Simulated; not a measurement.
# SrHfO3 (model cell, started as cubic perovskite with Hf in the octahedra), mode at q = (-0.5, -0.5, -0.5) of 175.8i cm⁻¹, pattern of space group no. 140: energy from the parent against largest atomic shift, fitted and tested on a withheld row

System: SrHfO3 (model cell, started as cubic perovskite with Hf in the octahedra), mode at q = (-0.5, -0.5, -0.5) of 175.8i cm⁻¹, pattern of space group no. 140, 2 Sr, 2 Hf and 6 O in the cell. Cell as run: a = 5.807, b = 5.807, c = 5.807 Å, angles 90.0, 60.0, 60.0°, 10 atoms. From the study “SrHfO3 (model cell, started as cubic perovskite with Hf in the octahedra): following an unstable mode”.

Method: DFT PBEsol, scalar-relativistic, plane waves, PAW; PAW set soft_1. Settings shared by all rows: cutoff 420 eV. Each path keeps the symmetry of its pattern, so a lower phase may lie along a pattern not tried. Spin-orbit coupling is left out, which can matter for the heavy elements here. The starting cell was built on a prototype and not taken from a measurement, so the phase need not exist.

Computed values, one withheld:

```
largest atomic shift (Å)  energy from the parent (meV/atom)
                       0                               0.00
                    0.04                              -0.58
                    0.08                              -2.28
                    0.14                              -6.69
                    0.22                                  ?
                    0.32                             -25.80
                    0.45                             -31.33
                     0.6                              -6.55
```

Q: Fit the rows given and predict the energy from the parent at largest atomic shift = 0.22 Å.

**Law.** Measured from the parent, where it is zero, the energy is expanded in even powers of the amplitude, as for a mode whose two signs are alike. In symbols, E = c2 u² + c4 u⁴ + c6 u⁶, with energy from the parent in meV/atom.

**Fit.** Least squares on 6 rows gives c2 = -360.577, c4 = 1101.35 and c6 = -417.484.

```
largest atomic shift (Å)  computed      fit  computed − fit
                    0.04     -0.58   -0.574          -0.006
                    0.08     -2.28   -2.263          -0.017
                    0.14     -6.69   -6.647          -0.043
                    0.32    -25.80  -25.823           0.023
                    0.45    -31.33  -31.321          -0.009
                     0.6     -6.55   -6.551           0.001
```

The quadratic term is negative, so the parent is unstable along this mode; the fit's minimum lies at u = 0.427 Å, 31.7 meV/atom down.

**Prediction.** At largest atomic shift = 0.22 Å the law predicts -14.919 meV/atom. The computed value is -14.96 meV/atom, 0.041 below the prediction (0.3 % of it). The row lies between fitted rows, so this is an interpolation. The miss is 1.9 times the rms residual of the fit, 0.021.

Measured cost of this study's runs, whether or not they are used above (PBEsol, SrHfO3, cutoff 420 eV), all on 8 threads of Intel Xeon at 2.70GHz, shared host:

| run | atoms | k-mesh | q-mesh | runs | wall time |
| --- | --- | --- | --- | --- | --- |
| SCF | 5 | 4×4×4 | – | 1 | 1.3 s |
| cell relaxation | 5 | 6×6×6 | – | 1 | 4.7 s |
| cell relaxation | 5 | 8×8×8 | – | 1 | 4.8 s |
| DFPT phonons | 5 | 8×8×8 | – | 1 | 58 s |
| DFPT phonons | 5 | 8×8×8 | 4×4×4 | 1 | 11 min |
| SCF | 10 | 6×6×6 | – | 8 | 3 to 6.3 s each |

[Logs are printed without paths, hosts, clocks, repeated set-up lines and the standing remarks that a program may print on its own settings, such as how far it seeks lower states.]

[Hosts, paths, dates, database ids (printed as entryN), source tags and the programs' standing remarks are cut or masked in the printed files.]
